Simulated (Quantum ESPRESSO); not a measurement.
# AlP/GaP(110) interfaces: a series in the in-plane cubic lattice constant, part 4 of 10

Wanted: a table for AlP/GaP(110) interfaces against the in-plane cubic lattice constant, and what can be fitted to it.

Quantum ESPRESSO 7.5; plane-wave DFT, LDA, GBRV ultrasoft pseudopotentials.

So far. Step 5 (Relaxing cell and ions, 5.332 Å):  The last row is no step: it is a fresh SCF in the final cell with a new plane-wave basis, +1 meV from the row before.

The structure was built from a prototype and need not be the compound's stable phase.

**6. SCF with pw.x, 5.332 Å**

m0.bulk.in

```
&control
  prefix = 'm0.bulk'
  outdir = './out'
  pseudo_dir = './pseudo'
  calculation = 'scf'
  tprnfor = .true.
/
&system
  ibrav = 0
  nat = 4
  ntyp = 2
  ecutwfc = 40
  ecutrho = 200
  occupations = 'smearing'
  smearing = 'fd'
  degauss = 0.002
  nbnd = 28
/
&electrons
  conv_thr = 1e-09
  mixing_beta = 0.4
  electron_maxstep = 120
/
ATOMIC_SPECIES
  Ga  69.7230  ga_lda_v1.4.uspp.F.UPF
  P   30.9738  p_lda_v1.5.uspp.F.UPF
CELL_PARAMETERS angstrom
  5.33200000000000 0.00000000000000 0.00000000000000
  0.00000000000000 3.77029335700000 0.00000000000000
  0.00000000000000 0.00000000000000 3.84525569100000
ATOMIC_POSITIONS crystal
  Ga  -0.001531263300 0.000000000000 0.000000000000
  P   0.251531071700 0.500000000000 0.000000000000
  Ga  0.498469120500 0.500000000000 0.500000000000
  P   0.751531071200 0.000000000000 0.500000000000
K_POINTS automatic
  6 8 8 0 0 0
```

On the command line:

```console
$ OMP_NUM_THREADS=1 mpirun -n 4 pw.x -nk 4 -in m0.bulk.in > m0.bulk.out
```

The log of the run:

```text
[banner, memory and clock lines left out]
Program PWSCF v.7.5 starts
[citation notice left out]

[...]
Message from routine setup:
[...]
bravais-lattice index     =            0
     lattice parameter (alat)  =      10.0760  a.u.
     unit-cell volume          =     521.6595 (a.u.)^3
     number of atoms/cell      =            4
     number of atomic types    =            2
     number of electrons       =        48.00
     number of Kohn-Sham states=           28
     kinetic-energy cutoff     =      40.0000  Ry
     charge density cutoff     =     200.0000  Ry
     scf convergence threshold =      1.0E-09
     mixing beta               =       0.4000
     number of iterations used =            8  plain     mixing
     Exchange-correlation=  SLA  PZ   NOGX NOGC
                           (   1   1   0   0   0   0   0)

[...]
PseudoPot. # 1 for Ga read from file:
     ./pseudo/ga_lda_v1.4.uspp.F.UPF
     Pseudo is Ultrasoft + core correction, Zval = 19.0
     Generated by new atomic code, or converted to UPF format
     Using radial grid of  871 points,  6 beta functions with:
                l(1) =   0
                l(2) =   0
                l(3) =   1
                l(4) =   1
                l(5) =   2
                l(6) =   2
     Q(r) pseudized with  8 coefficients,  rinner =    1.250   1.250   1.250
                                                       1.250   1.250

     PseudoPot. # 2 for P  read from file:
     ./pseudo/p_lda_v1.5.uspp.F.UPF
     Pseudo is Ultrasoft + core correction, Zval =  5.0
     Generated by new atomic code, or converted to UPF format
     Using radial grid of  903 points,  6 beta functions with:
                l(1) =   0
                l(2) =   0
                l(3) =   1
                l(4) =   1
                l(5) =   2
                l(6) =   2
     Q(r) pseudized with  8 coefficients,  rinner =    1.300   1.300   1.300
                                                       1.300   1.300

     atomic species   valence    mass     pseudopotential
     Ga               19.00    69.72300     Ga( 1.00)
     P                 5.00    30.97380     P ( 1.00)

      4 Sym. Ops. (no inversion) found

[...]
number of k points=   100  Fermi-Dirac smearing, width (Ry)=  0.0020

     Number of k-points >= 100: set verbosity='high' to print them.

     Dense  grid:    24857 G-vectors     FFT dimensions: (  45,  36,  36)

     Smooth grid:    17893 G-vectors     FFT dimensions: (  45,  30,  30)

     Check: negative core charge=   -0.000001

     Initial potential from superposition of free atoms

     starting charge      45.9997, renormalised to      48.0000
     Starting wfcs are   32 randomized atomic wfcs

     per-process dynamical memory:    48.7 Mb

     Self-consistent Calculation

     iteration #  1     ecut=    40.00 Ry     beta= 0.40
     Davidson diagonalization with overlap
     ethr =  1.00E-02,  avg # of iterations =  3.4

     total energy              =    -855.38899502 Ry
     estimated scf accuracy    <      14.26777309 Ry

     iteration #  2     ecut=    40.00 Ry     beta= 0.40
[...]
total energy              =    -861.05801785 Ry
     estimated scf accuracy    <       1.90407754 Ry

     iteration #  3     ecut=    40.00 Ry     beta= 0.40
[...]
total energy              =    -861.11913267 Ry
     estimated scf accuracy    <       0.20759788 Ry

     iteration #  4     ecut=    40.00 Ry     beta= 0.40
[...]
total energy              =    -861.18297847 Ry
     estimated scf accuracy    <       0.01031375 Ry

     iteration #  5     ecut=    40.00 Ry     beta= 0.40
[...]
total energy              =    -861.18567645 Ry
     estimated scf accuracy    <       0.00034303 Ry

     iteration #  6     ecut=    40.00 Ry     beta= 0.40
[...]
c_bands:  1 eigenvalues not converged
     c_bands:  1 eigenvalues not converged
     c_bands:  1 eigenvalues not converged
[...]
total energy              =    -861.18588512 Ry
     estimated scf accuracy    <       0.00022954 Ry

     iteration #  7     ecut=    40.00 Ry     beta= 0.40
[...]
total energy              =    -861.18592088 Ry
     estimated scf accuracy    <       0.00000521 Ry

     iteration #  8     ecut=    40.00 Ry     beta= 0.40
[...]
total energy              =    -861.18592434 Ry
     estimated scf accuracy    <       0.00000419 Ry

     iteration #  9     ecut=    40.00 Ry     beta= 0.40
[...]
total energy              =    -861.18592543 Ry
     estimated scf accuracy    <       0.00000003 Ry

     iteration # 10     ecut=    40.00 Ry     beta= 0.40
[...]
total energy              =    -861.18592549 Ry
     estimated scf accuracy    <          3.3E-09 Ry

     iteration # 11     ecut=    40.00 Ry     beta= 0.40
[...]
End of self-consistent calculation

     Number of k-points >= 100: set verbosity='high' to print the bands.

     the Fermi energy is     8.7878 ev

!    total energy              =    -861.18592549 Ry
     estimated scf accuracy    <          1.5E-10 Ry
     smearing contrib. (-TS)   =      -0.00000000 Ry
     internal energy E=F+TS    =    -861.18592549 Ry

     The total energy is F=E-TS. E is the sum of the following terms:
     one-electron contribution =    -783.47582952 Ry
     hartree contribution      =     408.80228445 Ry
     xc contribution           =    -107.48241341 Ry
     ewald contribution        =    -379.02996702 Ry

     convergence has been achieved in  11 iterations

     Forces acting on atoms (cartesian axes, Ry/au):

     atom    1 type  1   force =     0.00016565    0.00000000    0.00000000
     atom    2 type  2   force =    -0.00017463    0.00000000    0.00000000
     atom    3 type  1   force =     0.00017757    0.00000000    0.00000000
     atom    4 type  2   force =    -0.00016858    0.00000000    0.00000000

     Total force =     0.000343     Total SCF correction =     0.000043
     SCF correction compared to forces is large: reduce conv_thr to get better values

[...]
```

Elapsed: 38 s, on 4 MPI ranks of Arm Neoverse V1, shared host; peak memory 0.39 GiB; 2.5 min of CPU time.

Read from the output:

| Property | Result |
| --- | --- |
| free energy | -11717.0314 eV |
| Fermi energy | 8.788 eV |
| valence top, on the run's zero | 8.174 eV |
| conduction bottom, on the run's zero | 9.370 eV |
| gap by band count | 1.197 eV |

**7. Potential by pp.x, 5.332 Å**

m0.bulk.pot.in

```
&inputpp
  prefix = 'm0.bulk'
  outdir = './out'
  filplot = 'm0.bulk.pot.dat'
  plot_num = 11
/
```

On the command line:

```console
$ OMP_NUM_THREADS=1 mpirun -n 4 pp.x -in m0.bulk.pot.in > m0.bulk.pot.out
```

The log of the run:

```text
[banner, memory and clock lines left out]
Program POST-PROC v.7.5 starts

          URL

     ./out/m0.bulk.save/

     IMPORTANT: XC functional enforced from input :
     Exchange-correlation= PZ
                           (   1   1   0   0   0   0   0)
     Any further DFT definition will be discarded
     Please, verify this is what you really want

     Check: negative core charge=   -0.000001

     Calling punch_plot, plot_num =  11
     Writing data to file  m0.bulk.pot.dat
     Message from routine chdens:
     namelist plot not found or invalid, exiting
```

It took 0.86 s on 4 MPI ranks; peak memory 0.09 GiB; 3.1 s of CPU time.

Electrostatic potential energy of an electron; zero at the highest filled level of the SCF mesh. Potential energy, planar mean against z:

| z (Å) | potential energy, planar mean (eV) |
| --- | --- |
| 0.00 | -10.3 |
| 0.21 | -9.08 |
| 0.32 | -7.63 |
| 0.53 | -3.96 |
| 0.75 | -1.04 |
| 0.85 | -0.308 |
| 1.07 | -0.308 |
| 1.28 | -2.29 |
| 1.39 | -3.96 |
| 1.60 | -7.63 |
| 1.82 | -10.0 |
| 1.92 | -10.3 |
| 2.14 | -9.08 |
| 2.35 | -5.84 |
| 2.46 | -3.96 |
| 2.67 | -1.04 |
| 2.88 | -0.0745 |
| 2.99 | -0.308 |
| 3.20 | -2.29 |
| 3.42 | -5.84 |
| 3.52 | -7.63 |
| 3.74 | -10.0 |

[end of part 4 of 10]

[Logs are printed without paths, hosts, clocks, repeated set-up lines and the standing remarks that a program may print on its own settings, such as how far it seeks lower states.]

[Hosts, paths, dates, database ids (printed as entryN), source tags and the programs' standing remarks are cut or masked in the printed files.]

[Maps of the electrostatic potential energy from the unnamed code leave out the sawtooth potential of an applied field or a dipole correction, so their vacuum need not be flat; planar profiles and work functions include it.]
